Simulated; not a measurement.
# Li2S/CdF2: short-period superlattices, part 3 of 5

Aim: gap, minibands and decay constants of Li2S/CdF2 superlattices of several periods. The crystals are Li2S fluorite(111) and CdF2 fluorite(111), on a common net of side 3.882 Å (-3.9 % and +0.0 % against typed lattice constants near PBE's). Layer spacings come from each crystal relaxed along the normal on that net, and the joins take bond lengths estimated from both crystals. The stacks are then relaxed. The first steps treat the bulk crystals alone. PBEsol has lattice constants of its own, so the true strain differs.

PBEsol DFT, plane waves, PAW files (the session's first sound run).

So far, gap on the k-mesh (eV): step 3 (band edges, strain -0.0385, crystal Li2S fluorite(111)) 3.09; step 5 (band edges, strain 0, crystal CdF2 fluorite(111)) 2.91.

## Step 7: Band edges of the superlattice, atomic layers of each crystal 3×6, k-mesh 8×8×4

The band edges of this cell are searched, off the mesh as well. The next step's energy window follows from its gap.

Input file input.yaml:

```yaml
crystal:
  lattice:
    - [3.882, 0.0, 0.0]
    - [-1.941, 3.3619106175, 0.0]
    - [0.0, 0.0, 9.36508657]
  atoms:
    - { symbol: Li, position: [0.0, 0.0, 0.0344095232] }
    - { symbol: S, position: [0.3333333333, 0.6666666667, 0.0902470968] }
    - { symbol: Li, position: [0.6666666667, 0.3333333333, 0.1460844942] }
    - { symbol: F, position: [0.3333333333, 0.6666666667, 0.3863780899] }
    - { symbol: Cd, position: [0.6666666667, 0.3333333333, 0.4413592042] }
    - { symbol: F, position: [0.0, 0.0, 0.5064686258] }
    - { symbol: F, position: [0.6666666667, 0.3333333333, 0.6739920789] }
    - { symbol: Cd, position: [0.0, 0.0, 0.7391013788] }
    - { symbol: F, position: [0.3333333333, 0.6666666667, 0.7940802464] }
kpoints:
  mp_grid: { grid: [8, 8, 4] }
  band_path: { path: [VBM, CBM], npoints: 24 }
scf:
  occupations: { method: fixed }
  max_iter: 120
hamiltonian:
  xc: pbesol
output:
  eigenvalues: true
  write_potential: true
  write_density: true
  volumetric_format: npy
  elf: true
```

The run is started by

```bash
> dft run input.yaml --threads 4 --pin off --max-ram 10240MiB --backend cpu --events-out ev --progress --plain --runs-dir out
```

Numbers of over 12 decimals in the logs are rounded to 6 here.

Output:

```text
[...]
Crystal: 9 atoms, lattice volume = 122.223 Å³
Basis set: ecut = 420 eV, 2431 PW (Γ)
Bands: 49, of which v1, the nominal top of the filled ones, is band 40 counted from 1 (39 counted from 0)
Symmetry: 6 space group operations
[...]
k-points: 35 of 256 (time reversal used)
[...]
SCF iter   1: F=—  HF=-20864.077178 eV  |F-HF|=—  |Δ(HF+E_count)|=         —  Δρ=1.45e-2  dr2=1.96e-1  ethr=1.77e-3  ⟨swp⟩=5.0  Hψ=5439  notcnv=0  defer=236
[...]
SCF iter   8: F=-20864.019670 eV  HF=-20864.019670 eV  |F-HF|=8.73e-8  |Δ(HF+E_count)|=   1.07e-6  Δρ=6.55e-6  dr2=6.71e-8  ethr=1.25e-10  ⟨swp⟩=10.1  Hψ=6546  notcnv=0
SCF 1 converged in 8 iterations: F = -20864.019670 eV  dr2 = 6.71e-8
[...]
SCF converged after 8 iterations
Free energy (F): -20864.019670 eV
[...]
Internal energy: -20864.019670 eV  (E = F + TS)
E sigma→0 (E₀):  -20864.019670 eV
Fermi energy:    6.737147 eV
[...]
--- Band table (eV; the first three rows and the last of 35) ---
  k-point 0: bands = [... 36 lower, 3.8454, 5.7381, 6.0012, 6.0012, 7.0909, 9.3732, 11.8481, 12.2900, ... 5 higher]
  k-point 1: bands = [... 36 lower, 3.8412, 5.4900, 6.0012, 6.0012, 7.4968, 9.0169, 12.1253, 12.2855, ... 5 higher]
  k-point 2: bands = [... 36 lower, 3.8367, 5.2806, 6.0012, 6.0012, 8.2599, 8.2739, 12.2810, 12.2810, ... 5 higher]
  k-point 34: bands = [... 36 lower, 4.0558, 4.2107, 4.4586, 6.7204, 9.9544, 10.2461, 12.4770, 13.2585, ... 5 higher]
```

Wall time 13 s (4 threads of Intel Xeon Platinum 8488C (Sapphire Rapids), shared host); peak memory 0.61 GiB.

This step gave:

```yaml
gap_on_the_k_mesh: 0.3538 eV
gap_on_path: 0.3327 eV, by band count; negative where bands overlap
edge_places_on_path: 0, 1.079 1/A along the path
```

Electronic bands along the path, in eV, zero at the Fermi level (highest filled level under fixed occupations); # counts the bands kept:

```
  point    #22    #23    #24    #25   #26   #27   #28   #29
    VBM  -2.77  -2.48  -2.48   0.02  3.38  3.38  5.84  5.84
halfway  -2.56  -2.07  -1.54  -0.47  2.29  3.05  5.97  6.03
    CBM  -2.89  -1.00  -0.74  -0.74  0.35  2.64  5.11  5.55
```

Electrostatic potential energy in the ca plane at fractional y = 0.000, with atoms of Li and F and Cd within 0.2 Å of it. With pseudopotentials it is smooth inside the atoms' cores, unlike the true potential.

Values in eV, 6 rows by 16 columns, each cell a mean:
```
-14  -5   8  11  11  12  11  -8 -19   2  -4 -18 -19  -5   6   2
  8   8   9  11  11  11   9   9   9  10   7   1   1   7  10   9
 10   7   8  10  11  10   6   5   8  11  11  11  11  11  12  11
 10   8   8  10  11  10   7   6   9  11  11  10  10  11  11  11
  4   6   9  11  11  11  10   8   5  10   4  -6  -6   4   9   8
-21 -10   8  11  11  12  11 -15 -26  -2  -7 -21 -21  -7   6  -1
```
Columns run along c (9.4 Å; values clipped at the 3rd and 97th percentile), rows up along a (3.9 Å). Atoms in or near the plane, at fractional coordinates: Li at (0.03, 0.00), F at (0.51, 0.00), Cd at (0.74, 0.00).

ELF in the ca plane at fractional y = 0.000, with atoms of Li and F and Cd within 0.2 Å of it. It is the smooth field of the valence electrons, not physical close to the nuclei.

Values in units of 1e-1, 6 rows by 16 columns, each cell a mean:
```
5.4 2.3 0.9 0.7 0.2 0.2 2.8 7.2 7.4 4.9 2.2 5.7 5.6 2.8 1.0 0.7
3.6 5.1 5.3 2.7 0.4 0.4 0.6 1.7 2.8 1.2 0.7 1.6 1.6 0.9 0.5 1.5
7.4 8.1 7.6 4.3 0.7 0.9 0.9 0.8 0.6 0.5 1.2 0.6 0.8 1.3 0.5 3.1
7.0 7.9 7.3 4.0 0.7 0.8 0.8 0.8 0.6 0.4 0.9 0.6 0.7 1.1 0.5 2.9
2.0 3.1 3.8 2.0 0.4 0.3 0.8 3.4 4.9 2.2 1.1 2.7 2.7 1.3 0.6 0.9
8.0 3.8 0.5 0.5 0.1 0.2 3.6 7.5 6.7 5.5 2.5 6.7 6.6 3.3 1.1 1.3
```
Columns run along c (9.4 Å), rows up along a (3.9 Å). Atoms in or near the plane, at fractional coordinates: Li at (0.03, 0.00), F at (0.51, 0.00), Cd at (0.74, 0.00).

Valence density in the ca plane at fractional y = 0.000, with atoms of Li and F and Cd within 0.2 Å of it. It is the smooth field of the valence electrons, not physical close to the nuclei.

Values in e/Å³, 6 rows by 16 columns, each cell a mean:
```
 2  1  0  0  0  0  0  2  5  1  1  9  9  1  0  0
 0  0  0  0  0  0  0  0  0  0  0  1  1  0  0  0
 0  0  0  0  0  0  0  0  0  0  0  0  0  0  0  0
 0  0  0  0  0  0  0  0  0  0  0  0  0  0  0  0
 0  0  0  0  0  0  0  0  1  0  0  1  1  0  0  0
 4  1  0  0  0  0  0  4  8  1  2 13 13  1  0  0
```
Columns run along c (9.4 Å), rows up along a (3.9 Å). Atoms in or near the plane, at fractional coordinates: Li at (0.03, 0.00), F at (0.51, 0.00), Cd at (0.74, 0.00).

The searched edges give 0.333 eV, under the 0.354 eV of the mesh, which misses an edge.

## Step 8: Minibands and complex bands along the stacking, atomic layers of each crystal 3×6, k-mesh 8×8×4

This step: PBEsol DFT, plane waves, PAW files; complex bands by layer matching along the plane's normal.

The whole cell is now the period, so open channels are minibands and Im kz is the decay through the stack.

input.yaml, as its differences from that of step 7:

```diff
@@ -17,3 +17,2 @@
   mp_grid: { grid: [8, 8, 4] }
-  band_path: { path: [VBM, CBM], npoints: 24 }
 scf:
@@ -25,5 +24,6 @@
   eigenvalues: true
-  write_potential: true
-  write_density: true
-  volumetric_format: npy
-  elf: true
+  transmission:
+    leads: [[0, 0]]
+    kpoints: [[0.0, 0.0], [0.3333, 0.3333]]
+    e_range: [-1.5, 1.83]
+    de: 0.05
```

Output:

```text
[...]
Crystal: 9 atoms, lattice volume = 122.223 Å³
Basis set: ecut = 420 eV, 2431 PW (Γ)
Bands: 49, of which v1, the nominal top of the filled ones, is band 40 counted from 1 (39 counted from 0)
Symmetry: 6 space group operations
[...]
k-points: 35 of 256 (time reversal used)
[...]
SCF iter   1: F=—  HF=-20864.077178 eV  |F-HF|=—  |Δ(HF+E_count)|=         —  Δρ=1.45e-2  dr2=1.96e-1  ethr=1.77e-3  ⟨swp⟩=5.0  Hψ=5439  notcnv=0  defer=236
[...]
SCF iter   8: F=-20864.019670 eV  HF=-20864.019670 eV  |F-HF|=8.73e-8  |Δ(HF+E_count)|=   1.07e-6  Δρ=6.55e-6  dr2=6.71e-8  ethr=1.25e-10  ⟨swp⟩=10.1  Hψ=6546  notcnv=0
SCF 1 converged in 8 iterations: F = -20864.019670 eV  dr2 = 6.71e-8
[...]
transmission: 12 of 24 steps passed
transmission: 24 of 24 steps passed
SCF converged after 8 iterations
Free energy (F): -20864.019670 eV
[...]
Internal energy: -20864.019670 eV  (E = F + TS)
E sigma→0 (E₀):  -20864.019670 eV
Fermi energy:    6.737147 eV
[...]
--- Band table (eV; the first three rows and the last of 35) ---
  k-point 0: bands = [... 36 lower, 3.8454, 5.7381, 6.0012, 6.0012, 7.0909, 9.3732, 11.8481, 12.2900, ... 5 higher]
  k-point 1: bands = [... 36 lower, 3.8412, 5.4900, 6.0012, 6.0012, 7.4968, 9.0169, 12.1253, 12.2855, ... 5 higher]
  k-point 2: bands = [... 36 lower, 3.8367, 5.2806, 6.0012, 6.0012, 8.2599, 8.2739, 12.2810, 12.2810, ... 5 higher]
  k-point 34: bands = [... 36 lower, 4.0558, 4.2107, 4.4586, 6.7204, 9.9544, 10.2461, 12.4770, 13.2585, ... 5 higher]
--- Transmission ---
  basis      : 121 plane waves across, 12 finite elements along
  points     : 2, as listed
  energies   : 67 from -1.500000 to 1.800000 eV about the Fermi level, 0.050000 eV apart; the leads are filled to 0.176885 eV, and channels, transmission and decay are at 0.200000 eV
  crystal 0  : Li2S1F4Cd2, at the sites [0, 0], period 9.3651 Å: whole cells are its period
    offset         : up to 0.0000 Å between an atom of the period and one for which it stands
    channels       : 0.000000e0 a spin
    conductance    : none, the energies end too early or step too widely for 300 K: set another output.transmission.e_range or a lower de, or, where they end at an eighth of basis.ecutwfc, a higher one
    slowest decay  : 0.0880 /Å at (0.0000, 0.0000)
```

It took 6.7 s on 4 threads; peak memory 0.65 GiB; 25 s of CPU time.

Numbers from this step:

- decay constant at the filling level, zone centre: 0.08803 Å⁻¹
- decay constant at the filling level, slowest listed point: 0.088 Å⁻¹

Lower lead, k parallel (0, 0); values up to 1.5 1/Å, a degenerate pair printed once or twice; energies at which all values exceed this have no row. The Im kz of the slowest decaying states by energy, zero at the highest filled level on the SCF mesh:

```
energy (eV)  decay 1 (Å⁻¹)  decay 2 (Å⁻¹)  decay 3 (Å⁻¹)  decay 4 (Å⁻¹)
      -1.50         0.0688          0.974           1.12           1.19
      -1.35          0.987           1.13           1.19              -
      -1.25          0.996           1.13           1.19              -
      -1.10           1.01           1.12           1.18              -
      -0.95         0.0607           1.02           1.12           1.18
      -0.85         0.0991           1.03           1.10           1.18
      -0.70          0.128           1.05           1.10           1.11
      -0.60          0.138           1.06           1.11           1.17
      -0.45          0.145           1.07           1.11           1.16
      -0.30          0.145           1.09           1.10           1.15
      -0.20          0.141           1.10           1.11           1.13
      -0.05          0.130           1.09           1.13           1.20
       0.00          0.124           1.09           1.13           1.20
       0.10          0.109           1.08           1.13           1.20
       0.20         0.0880           1.08           1.14           1.20
       0.35         0.0137           1.07           1.14           1.20
       0.50           1.07           1.15           1.20              -
       0.60           1.06           1.15           1.20              -
       0.75           1.05           1.15           1.20              -
       0.90           1.05           1.16           1.20              -
       1.00           1.04           1.16           1.20              -
       1.15           1.03           1.17           1.20              -
       1.25           1.03           1.17           1.20              -
       1.40           1.02           1.18           1.20              -
       1.55           1.01           1.17           1.20           1.21
       1.65           1.01           1.15           1.20           1.25
       1.80          0.997           1.13           1.19           1.30
```

Lower lead, k parallel (0, 0). Table of Re kz of states that move upwards, channel 1 by energy, zero at the highest filled level on the SCF mesh:

```
energy (eV)  Re kz of states that move upwards, channel 1 (Å⁻¹)
      -1.50                                                   -
      -1.40                                              -0.253
      -1.25                                              -0.169
      -1.15                                              -0.121
      -1.05                                             -0.0654
      -0.95                                                   -
      -0.80                                                   -
      -0.70                                                   -
      -0.60                                                   -
      -0.50                                                   -
      -0.35                                                   -
      -0.25                                                   -
      -0.15                                                   -
       0.00                                                   -
       0.10                                                   -
       0.20                                                   -
       0.30                                                   -
       0.45                                              0.0755
       0.55                                               0.111
       0.65                                               0.140
       0.80                                               0.178
       0.90                                               0.201
       1.00                                               0.224
       1.10                                               0.245
       1.25                                               0.277
       1.35                                               0.298
       1.45                                               0.319
       1.55                                              -0.331
       1.70                                              -0.300
       1.80                                              -0.279
```

Lower lead, k parallel (0.3333, 0.3333); values up to 1.5 1/Å, a degenerate pair printed once or twice; energies at which all values exceed this have no row. Im kz of the slowest decaying states against energy, zero at the highest filled level on the SCF mesh:

```
energy (eV)  decay 1 (Å⁻¹)  decay 2 (Å⁻¹)  decay 3 (Å⁻¹)  decay 4 (Å⁻¹)
      -1.50          0.507          0.752           1.18           1.38
      -1.35          0.517          0.803           1.17           1.46
      -1.25          0.521          0.843           1.17           1.37
      -1.10          0.523          0.921           1.17           1.24
      -0.95          0.522           1.05           1.09           1.09
      -0.85          0.518          0.995          0.995           1.14
      -0.70          0.508          0.918          0.918           1.16
      -0.60          0.498          0.889          0.889           1.16
      -0.45          0.476          0.860          0.860           1.16
      -0.30          0.441          0.839          0.840           1.15
      -0.20          0.403          0.829          0.829           1.15
      -0.05          0.276          0.815          0.816           1.15
       0.00         0.0784          0.812          0.812           1.15
       0.10          0.319          0.804          0.805           1.15
       0.20          0.402          0.798          0.798           1.15
       0.35          0.467          0.789          0.789           1.14
       0.50          0.508          0.782          0.782           1.14
       0.60          0.528          0.777          0.777           1.14
       0.75          0.553          0.770          0.770           1.13
       0.90          0.573          0.764          0.764           1.13
       1.00          0.584          0.760          0.760           1.13
       1.15          0.599          0.754          0.754           1.12
       1.25          0.607          0.751          0.751           1.12
       1.40          0.618          0.746          0.746           1.12
       1.55          0.627          0.742          0.742           1.11
       1.65          0.632          0.739          0.739           1.11
       1.80          0.638          0.737          0.737           1.11
```

At the listed wavevectors the last open channel is at -1.00 eV and the next at +0.40 eV on the grid, wider than the gap, since narrow bands can fall between grid energies. At +0.20 eV, the grid energy nearest the filling level (the middle of the gap on the SCF mesh), the slowest state at the listed wavevectors decays with κ = 0.088 Å⁻¹, its amplitude falling by e over 11 Å.

(Continued in part 4 of 5.)

[Logs are printed without paths, hosts, clocks, repeated set-up lines and the standing remarks that a program may print on its own settings, such as how far it seeks lower states.]

[Hosts, paths, dates, database ids (printed as entryN), source tags and the programs' standing remarks are cut or masked in the printed files.]
